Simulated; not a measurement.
# Offsets and T(E) for GaN/AlN, part 3 of 5

Is the second crystal in GaN/AlN a barrier for electrons, for holes, or both? The lead is GaN zinc blende(111) and the layer set into it AlN zinc blende(111), on a common net of side 3.217 Å (+0.0 % and +3.4 % against typed lattice constants near PBE's). Layer spacings come from each crystal relaxed along the normal on that net, and the joins take bond lengths estimated from both crystals. The first steps treat the bulk crystals alone. PBEsol has lattice constants of its own, so the true strain differs. A measured valence offset exists (0.60 eV, GaN higher) and is compared at the end.

PBEsol DFT, plane waves, PAW files (the session's first sound run).

So far. Step 5 (The bulk crystal and its band edges, strain -0.0001 …): The searched edges give 1.52 eV, as on the mesh.

## (6) T(E) of the stack, stack GaN 14 / AlN 2, barrier thickness 2.51 Å

This step: PBEsol DFT, plane waves, PAW files; ballistic transmission by layer matching, the first crystal as both leads.

System of this step: GaN (14) / AlN (2). The cell holds 16 atoms: 8 N, 7 Ga and 1 Al. Its edges and angles: a = 3.217 Å, b = 3.217 Å, c = 20.663 Å, α = 85.5°, β = 94.5°, γ = 120.0°. Regions: 0: GaN, 14 atoms (7 N and 7 Ga); 1: AlN, 2 atoms (1 N and 1 Al). The structure's axis is c.

The layer is set into the first crystal, whose middle serves as both leads. T(E) is solved over a window about the lead's gap, at the wavevectors (0, 0).

input.yaml

```yaml
crystal:
  lattice:
    - [3.217, 0.0, 0.0]
    - [-1.6085, 2.786003724, 0.0]
    - [-1.6085, 0.928667908, 20.5792121358]
  atoms:
    - { symbol: "N", position: [0.0, 0.0, 0.0] }
    - { symbol: Ga, position: [0.3435969309, 0.6564030691, 0.0307907928] }
    - { symbol: "N", position: [0.3751868415, 0.6248131585, 0.1255605244] }
    - { symbol: Ga, position: [0.7187837724, 0.2812162276, 0.1563513171] }
    - { symbol: "N", position: [0.7503736829, 0.2496263171, 0.2511210487] }
    - { symbol: Ga, position: [0.0939706138, -0.0939706138, 0.2819118415] }
    - { symbol: "N", position: [0.1255605244, -0.1255605244, 0.3766815731] }
    - { symbol: Ga, position: [0.4691574553, 0.5308425447, 0.4074723658] }
    - { symbol: "N", position: [0.5007473658, 0.4992526342, 0.5022420974] }
    - { symbol: Ga, position: [0.8443442967, 0.1556557033, 0.5330328902] }
    - { symbol: "N", position: [0.8759342073, 0.1240657927, 0.6278026218] }
    - { symbol: Ga, position: [0.2195311382, -0.2195311382, 0.6585934145] }
    - { symbol: "N", position: [0.2511210487, -0.2511210487, 0.7533631461] }
    - { symbol: Ga, position: [0.5947179796, 0.4052820204, 0.7841539389] }
    - { symbol: "N", position: [0.6259978293, 0.3740021707, 0.8779934879] }
    - { symbol: Al, position: [0.9688821261, 0.0311178739, 0.9066463782] }
kpoints:
  mp_grid: { grid: [12, 12, 1] }
scf:
  occupations: { method: fixed }
  max_iter: 120
hamiltonian:
  xc: pbesol
output:
  eigenvalues: true
  transmission:
    leads: [[6, 8]]
    kpoints: [[0.0, 0.0]]
    e_range: [-1.5, 3.5]
    de: 0.06
  write_potential: true
  write_density: true
  volumetric_format: npy
```

On the command line:

```console
$ dft run input.yaml --threads 4 --pin off --max-ram 10240MiB --backend cpu --events-out ev --progress --plain --runs-dir out
```

Numbers of over 12 decimals in the logs are rounded to 6 here.

Log:

```text
Warning: crystal.symmetry: narrowed to the stabiliser of the k-point mesh — unitary ops 6 → 2; excluded 4 operations that carry a point of the 12×12×1 mesh (shift [0, 0, 0]) off the mesh (the run samples exactly the mesh kpoints.mp_grid names, as under crystal.symmetry.detect: false, and its converged state has the mesh's symmetry, not the crystal's; ε∞, the Born charges and the force constants of a linear response (`dielectric:` by the response, `phonons.method: dfpt`) are averaged over those of the crystal's operations that the state keeps within a tolerance, where `mesh_tensors`, `unaveraged_element` or `gamma_mean_max_change_ev_ang2` stands beside them; [rest of the remark cut]
[...]
Crystal: 16 atoms, lattice volume = 184.443 Å³
Basis set: ecut = 420 eV, 3663 PW (Γ)
Bands: 83, of which v1, the nominal top of the filled ones, is band 67 counted from 1 (66 counted from 0)
Symmetry: 2 space group operations
k-points: 43 of 144 (time reversal used)
[...]
SCF iter   1: F=—  HF=-29765.681165 eV  |F-HF|=—  |Δ(HF+E_count)|=         —  Δρ=1.20e-2  dr2=2.69e-1  ethr=1.77e-3  ⟨swp⟩=4.7  Hψ=11165  notcnv=0  defer=571
[...]
SCF iter   8: F=-29765.604370 eV  HF=-29765.604370 eV  |F-HF|=1.45e-9  |Δ(HF+E_count)|=   2.67e-9  Δρ=2.61e-6  dr2=1.76e-8  ethr=7.46e-11  ⟨swp⟩=12.3  Hψ=12971  notcnv=0
SCF 1 converged in 8 iterations: F = -29765.604370 eV  dr2 = 1.76e-8
[...]
transmission: 4 of 27 steps passed
transmission: 8 of 27 steps passed
[...]
transmission: 27 of 27 steps passed
SCF converged after 8 iterations
Free energy (F): -29765.604370 eV
[...]
Internal energy: -29765.604370 eV  (E = F + TS)
E sigma→0 (E₀):  -29765.604370 eV
Fermi energy:    9.051802 eV
[...]
--- Band table (eV; the first three rows and the last of 43) ---
  k-point 0: bands = [... 63 lower, 8.8554, 8.9933, 8.9933, 9.0518, 10.7410, 11.7996, 11.9180, 12.9259, ... 12 higher]
  k-point 1: bands = [... 63 lower, 8.6535, 8.8158, 8.9260, 8.9831, 11.3583, 12.1284, 12.2884, 13.2494, ... 12 higher]
  k-point 2: bands = [... 63 lower, 8.4459, 8.5853, 8.7643, 8.7681, 12.3272, 12.7229, 13.0025, 13.7634, ... 12 higher]
  k-point 42: bands = [... 63 lower, 7.6949, 7.7799, 8.0518, 8.1242, 12.1019, 12.8004, 12.9613, 13.6747, ... 12 higher]
--- Transmission ---
  basis      : 85 plane waves across, 27 finite elements along
  points     : 1, as listed
  energies   : 84 from -1.500000 to 3.480000 eV about the Fermi level, 0.060000 eV apart; the leads are filled to 0.844588 eV, and channels, transmission and decay are at 0.840000 eV
  crystal 0  : N1Ga1, at the sites [6, 8], period 2.5839 Å, over 18.09 Å; its Hamiltonian steps by up to 10.7 meV
    offset         : up to 0.0000 Å between an atom of the period and one for which it stands
    channels       : 0.000000e0 a spin
    conductance    : none, the energies end too early or step too widely for 300 K: set another output.transmission.e_range or a lower de, or, where they end at an eighth of basis.ecutwfc, a higher one
    slowest decay  : 0.1167 /Å at (0.0000, 0.0000)
  junction   : crystal 0 to crystal 0, 9.04 to 27.04 Å
    transmission   : 0.000000e0 a spin
[...]
```

It took 15 s on 4 threads of Intel Xeon Platinum 8488C (Sapphire Rapids), shared host; peak memory 0.91 GiB; 60 s of CPU time.

A gap read on the k-mesh alone can miss the band edges.

Numbers from this step:

```yaml
free_energy: -29765.6044 eV
fermi_energy: 9.052 eV
gap_on_the_k_mesh: 1.689 eV
potential_step_in_the_lower_lead: 10.7 meV
slowest_decay_in_the_lead_at_its_filling_level: 0.1167 Å⁻¹
```

One spin. Table of transmission, mean over the listed wavevectors by energy, zero at the highest filled level on the SCF mesh:

```
energy (eV)  transmission, mean over the listed wavevectors
      -1.50                                           0.862
      -1.32                                           0.863
      -1.14                                           0.864
      -0.96                                            1.02
      -0.84                                            1.20
      -0.72                                            1.25
      -0.66                                            1.25
      -0.48                                            1.19
      -0.30                                            1.07
      -0.12                                           0.877
       0.00                                           0.675
       0.06                                           0.383
       0.24                                               0
       0.36                                               0
       0.54                                               0
       0.72                                               0
       0.90                                               0
       1.08                                               0
       1.26                                               0
       1.44                                               0
       1.62                                           0.313
       1.74                                           0.710
       1.92                                           0.824
       2.10                                           0.867
       2.28                                           0.891
       2.46                                           0.908
       2.64                                           0.921
       2.82                                           0.930
       2.94                                           0.935
       3.12                                           0.940
       3.30                                           0.941
       3.48                                           0.938
```

Lower lead, k parallel (0, 0); values up to 1.5 1/Å, a degenerate pair printed once or twice; energies at which all values exceed this have no row. Im kz of the slowest decaying states against energy, zero at the highest filled level on the SCF mesh:

| energy (eV) | decay 1 (Å⁻¹) | decay 2 (Å⁻¹) | decay 3 (Å⁻¹) | decay 4 (Å⁻¹) |
| --- | --- | --- | --- | --- |
| -1.5000 | 0.549 | - | - | - |
| -1.2600 | 0.396 | - | - | - |
| -1.0200 | - | - | - | - |
| -0.7800 | - | - | - | - |
| -0.4800 | - | - | - | - |
| -0.2400 | 1.49 | - | - | - |
| 0.0000 | 0.104 | 1.47 | 1.49 | - |
| 0.2400 | 0.0697 | 0.343 | 1.44 | 1.48 |
| 0.4800 | 0.101 | 0.453 | 1.42 | 1.46 |
| 0.7200 | 0.115 | 0.528 | 1.39 | 1.45 |
| 1.0200 | 0.114 | 0.596 | 1.35 | 1.43 |
| 1.2600 | 0.0991 | 0.636 | 1.32 | 1.41 |
| 1.5000 | 0.0591 | 0.669 | 1.28 | 1.39 |
| 1.7400 | 0.696 | 1.24 | 1.38 | - |
| 1.9800 | 0.717 | 1.20 | 1.36 | - |
| 2.2200 | 0.735 | 1.16 | 1.34 | - |
| 2.5200 | 0.753 | 1.10 | 1.32 | - |
| 2.7600 | 0.763 | 1.05 | 1.30 | - |
| 3.0000 | 0.772 | 0.989 | 1.29 | - |
| 3.2400 | 0.778 | 0.927 | 1.27 | - |

Lower lead, k parallel (0, 0). The Re kz of states that move upwards by energy, zero at the highest filled level on the SCF mesh:

| energy (eV) | channel 1 (Å⁻¹) | channel 2 (Å⁻¹) | channel 3 (Å⁻¹) |
| --- | --- | --- | --- |
| -1.50 | -0.311 | - | - |
| -1.32 | -0.286 | - | - |
| -1.14 | -0.260 | - | - |
| -0.96 | -1.00 | -1.00 | -0.233 |
| -0.84 | -0.850 | -0.850 | -0.215 |
| -0.66 | -0.686 | -0.686 | -0.187 |
| -0.48 | -0.544 | -0.544 | -0.157 |
| -0.30 | -0.401 | -0.401 | -0.124 |
| -0.12 | -0.228 | -0.228 | -0.0865 |
| 0.00 | -0.0531 | - | - |
| 0.06 | -0.0263 | - | - |
| 0.24 | - | - | - |
| 0.36 | - | - | - |
| 0.54 | - | - | - |
| 0.72 | - | - | - |
| 0.90 | - | - | - |
| 1.08 | - | - | - |
| 1.26 | - | - | - |
| 1.44 | - | - | - |
| 1.62 | 0.0301 | - | - |
| 1.74 | 0.0786 | - | - |
| 1.92 | 0.126 | - | - |
| 2.10 | 0.167 | - | - |
| 2.28 | 0.205 | - | - |
| 2.46 | 0.243 | - | - |
| 2.64 | 0.281 | - | - |
| 2.82 | 0.321 | - | - |
| 2.94 | 0.347 | - | - |
| 3.12 | 0.389 | - | - |
| 3.30 | 0.434 | - | - |
| 3.48 | 0.482 | - | - |

At the listed wavevectors the lead's channels close after +0.06 eV and open again at +1.62 eV (grid energies). Its valence band reaches above the zero since the cell's top filled level lies under the lead's edge, as confinement in a finite cell can make it. At +1.82 eV, 0.2 eV over the upper of these grid energies, the mean transmission is 0.78, and at -0.14 eV it is 0.90. In the worse lead the potential repeats within 11 meV, which the program lets pass.

## (7) Transmission through the layer, stack GaN 14 / AlN 4, barrier thickness 5 Å

System of this step: GaN (14) / AlN (4). The cell holds 18 atoms: 9 N, 7 Ga and 2 Al. Cell: a = 3.217 Å, b = 3.217 Å, c = 23.071 Å, α = 90.0°, β = 90.0°, γ = 120.0°. Regions: 0: GaN, 14 atoms (7 N and 7 Ga); 1: AlN, 4 atoms (2 N and 2 Al). The structure's axis is c.

A thicker layer on the same net, with the same lead.

input.yaml

```yaml
crystal:
  lattice:
    - [3.217, 0.0, 0.0]
    - [-1.6085, 2.786003724, 0.0]
    - [0.0, 0.0, 23.0708676052]
  atoms:
    - { symbol: "N", position: [0.0, 0.0, 0.0] }
    - { symbol: Ga, position: [0.3333333333, 0.6666666667, 0.0274653848] }
    - { symbol: "N", position: [0.3333333333, 0.6666666667, 0.1119999781] }
    - { symbol: Ga, position: [0.6666666667, 0.3333333333, 0.1394653629] }
    - { symbol: "N", position: [0.6666666667, 0.3333333333, 0.2239999562] }
    - { symbol: Ga, position: [0.0, 0.0, 0.251465341] }
    - { symbol: "N", position: [0.0, 0.0, 0.3359999343] }
    - { symbol: Ga, position: [0.3333333333, 0.6666666667, 0.3634653191] }
    - { symbol: "N", position: [0.3333333333, 0.6666666667, 0.4479999124] }
    - { symbol: Ga, position: [0.6666666667, 0.3333333333, 0.4754652972] }
    - { symbol: "N", position: [0.6666666667, 0.3333333333, 0.5599998905] }
    - { symbol: Ga, position: [0.0, 0.0, 0.5874652753] }
    - { symbol: "N", position: [0.0, 0.0, 0.6719998686] }
    - { symbol: Ga, position: [0.3333333333, 0.6666666667, 0.6994652534] }
    - { symbol: "N", position: [0.3333333333, 0.6666666667, 0.7831701239] }
    - { symbol: Al, position: [0.6666666667, 0.3333333333, 0.8087284999] }
    - { symbol: "N", position: [0.6666666667, 0.3333333333, 0.8911702006] }
    - { symbol: Al, position: [0.0, 0.0, 0.9167285766] }
kpoints:
  mp_grid: { grid: [12, 12, 1] }
scf:
  occupations: { method: fixed }
  max_iter: 120
hamiltonian:
  xc: pbesol
output:
  eigenvalues: true
  transmission:
    leads: [[6, 8]]
    kpoints: [[0.0, 0.0]]
    e_range: [-1.5, 3.5]
    de: 0.06
  write_potential: true
  write_density: true
  volumetric_format: npy
  elf: true
```

Log:

```text
[...]
Crystal: 18 atoms, lattice volume = 206.774 Å³
Basis set: ecut = 420 eV, 4085 PW (Γ)
Bands: 89, of which v1, the nominal top of the filled ones, is band 71 counted from 1 (70 counted from 0)
Symmetry: 6 space group operations
[...]
k-points: 19 of 144 (time reversal used)
[...]
SCF iter   1: F=—  HF=-30671.513179 eV  |F-HF|=—  |Δ(HF+E_count)|=         —  Δρ=1.18e-2  dr2=3.01e-1  ethr=1.77e-3  ⟨swp⟩=4.6  Hψ=5369  notcnv=0  defer=288
[...]
SCF iter   8: F=-30671.427717 eV  HF=-30671.427717 eV  |F-HF|=1.38e-9  |Δ(HF+E_count)|=   4.05e-8  Δρ=2.53e-6  dr2=1.40e-8  ethr=7.04e-11  ⟨swp⟩=14.3  Hψ=7029  notcnv=0
SCF 1 converged in 8 iterations: F = -30671.427717 eV  dr2 = 1.40e-8
[...]
transmission: 4 of 30 steps passed
transmission: 8 of 30 steps passed
[...]
transmission: 30 of 30 steps passed
SCF converged after 8 iterations
Free energy (F): -30671.427717 eV
[...]
Internal energy: -30671.427717 eV  (E = F + TS)
E sigma→0 (E₀):  -30671.427717 eV
Fermi energy:    8.794142 eV
[...]
--- Band table (eV; the first three rows and the last of 19) ---
  k-point 0: bands = [... 67 lower, 8.6542, 8.7852, 8.7852, 8.7941, 10.5898, 11.4532, 11.6688, 12.5774, ... 14 higher]
  k-point 1: bands = [... 67 lower, 8.4469, 8.5910, 8.7244, 8.7418, 11.1835, 11.8208, 12.0352, 12.8974, ... 14 higher]
  k-point 2: bands = [... 67 lower, 8.2061, 8.3911, 8.5521, 8.5545, 12.1218, 12.4928, 12.7600, 13.4029, ... 14 higher]
  k-point 18: bands = [... 67 lower, 6.6975, 7.0840, 7.0887, 7.1063, 13.9751, 14.2099, 14.3929, 14.7436, ... 14 higher]
--- Transmission ---
  basis      : 85 plane waves across, 30 finite elements along
  points     : 1, as listed
[...]
channels       : 0.000000e0 a spin
[...]
slowest decay  : 0.1167 /Å at (0.0000, 0.0000)
  junction   : crystal 0 to crystal 0, 9.04 to 29.53 Å
    transmission   : 0.000000e0 a spin
[...]
```

Wall time 9.7 s (4 threads); peak memory 0.86 GiB.

This step gave:

```yaml
free_energy: -30671.4277 eV
fermi_energy: 8.794 eV
gap_on_the_k_mesh: 1.796 eV
potential_step_in_the_lower_lead: 20.7 meV
```

One spin. Transmission, mean over the listed wavevectors against energy, zero at the highest filled level on the SCF mesh:

| energy (eV) | transmission, mean over the listed wavevectors |
| --- | --- |
| -1.50 | 0.733 |
| -1.38 | 0.717 |
| -1.26 | 0.703 |
| -1.08 | 0.683 |
| -0.96 | 0.679 |
| -0.84 | 0.690 |
| -0.72 | 0.681 |
| -0.54 | 0.644 |
| -0.42 | 0.616 |
| -0.30 | 0.583 |
| -0.18 | 0.537 |
| 0.00 | 0.398 |
| 0.12 | 0.0631 |
| 0.24 | 0 |
| 0.36 | 0 |
| 0.54 | 0 |
| 0.66 | 0 |
| 0.78 | 0 |
| 0.90 | 0 |
| 1.08 | 0 |
| 1.20 | 0 |
| 1.32 | 0 |
| 1.44 | 0 |
| 1.62 | 0 |
| 1.74 | 0.242 |
| 1.86 | 0.388 |
| 1.98 | 0.474 |
| 2.16 | 0.560 |
| 2.28 | 0.605 |
| 2.40 | 0.644 |
| 2.52 | 0.678 |
| 2.70 | 0.723 |
| 2.82 | 0.748 |
| 2.94 | 0.770 |
| 3.06 | 0.788 |
| 3.24 | 0.807 |
| 3.36 | 0.815 |
| 3.48 | 0.818 |

ELF in the ca plane at fractional y = 0.000, with atoms of N and Ga and Al within 0.2 Å of it. It is the smooth field of the valence electrons, not physical close to the nuclei.

Ten even steps from '0' (0.02) to '9' (0.79), each cell a mean:
```
59840000000012200138957961000000001210026975
99620022221012222226899741012221012322224899
54211356421135653212454321246532124654211355
22222577532146775200122222367642125776310012
32212477532136764201232221367532125775310123
86421244321124432224787521134432113433223578
99730001110012210137999951001111001210125999
28940000000012101038825961000000001201016942
```
Columns run along c (16.0 Å, from fractional 0.00 to 0.69 of the cell), rows up along a (3.2 Å). Atoms in or near the plane, at fractional coordinates: N at (0.00, 0.00), Ga at (0.25, 0.00), N at (0.34, 0.00), Ga at (0.59, 0.00), N at (0.67, 0.00).

Valence density in the ca plane at fractional y = 0.000, with atoms of N and Ga and Al within 0.2 Å of it. It is the smooth field of the valence electrons, not physical close to the nuclei.

Values in e/Å³, 5 rows by 16 columns, each cell a mean:
```
 2  0  0  0  0  5  3  2  1  0  0  0  0  7  1  2
 0  0  0  0  0  0  0  0  0  0  0  0  0  0  0  0
 0  0  0  0  0  0  0  0  0  0  1  0  0  0  0  0
 1  0  0  0  0  1  0  1  0  0  0  0  0  1  0  1
 2  0  0  0  0 10  7  2  2  0  0  0  0 15  2  3
```
Columns run along c (16.0 Å, from fractional 0.00 to 0.69 of the cell), rows up along a (3.2 Å). Atoms in or near the plane, at fractional coordinates: N at (0.00, 0.00), Ga at (0.25, 0.00), N at (0.34, 0.00), Ga at (0.59, 0.00), N at (0.67, 0.00).

Electrostatic potential energy in the ca plane at fractional y = 0.000, with atoms of N and Ga and Al within 0.2 Å of it. With pseudopotentials it is smooth inside the atoms' cores, unlike the true potential.

Values in eV, 5 rows by 16 columns, each cell a mean:
```
-12  -3  13  12  11   6 -12  -2 -20   7  13  11  10  -1  -3  -6
 10   6  11   9   8  11   4   9   8   7  11   7   9   8   5  11
 10   2  10   6   5  11  10  12   8   3  10   3   8  11  11  11
  7   7  12  10   9  10  -2   7   5   8  12   8  10   5   1   9
-20  -8  13  13  11   4 -12  -4 -29   5  13  12  10  -2  -2 -12
```
Columns run along c (16.0 Å, from fractional 0.31 to 1.00 of the cell; values clipped at the 3rd and 97th percentile), rows up along a (3.2 Å). Atoms in or near the plane, at fractional coordinates: N at (0.34, 0.00), Ga at (0.59, 0.00), N at (0.67, 0.00), Al at (0.92, 0.00).

At the listed wavevectors the lead's channels close after +0.12 eV and open again at +1.68 eV (grid energies). At +1.88 eV, 0.2 eV over the upper of these grid energies, the mean transmission is 0.40, and at -0.08 eV it is 0.48. In the worse lead the potential repeats within 21 meV, which the program lets pass.

(Part 3 of 5 ends here.)

[Logs are printed without paths, hosts, clocks, repeated set-up lines and the standing remarks that a program may print on its own settings, such as how far it seeks lower states.]

[Hosts, paths, dates, database ids (printed as entryN), source tags and the programs' standing remarks are cut or masked in the printed files.]
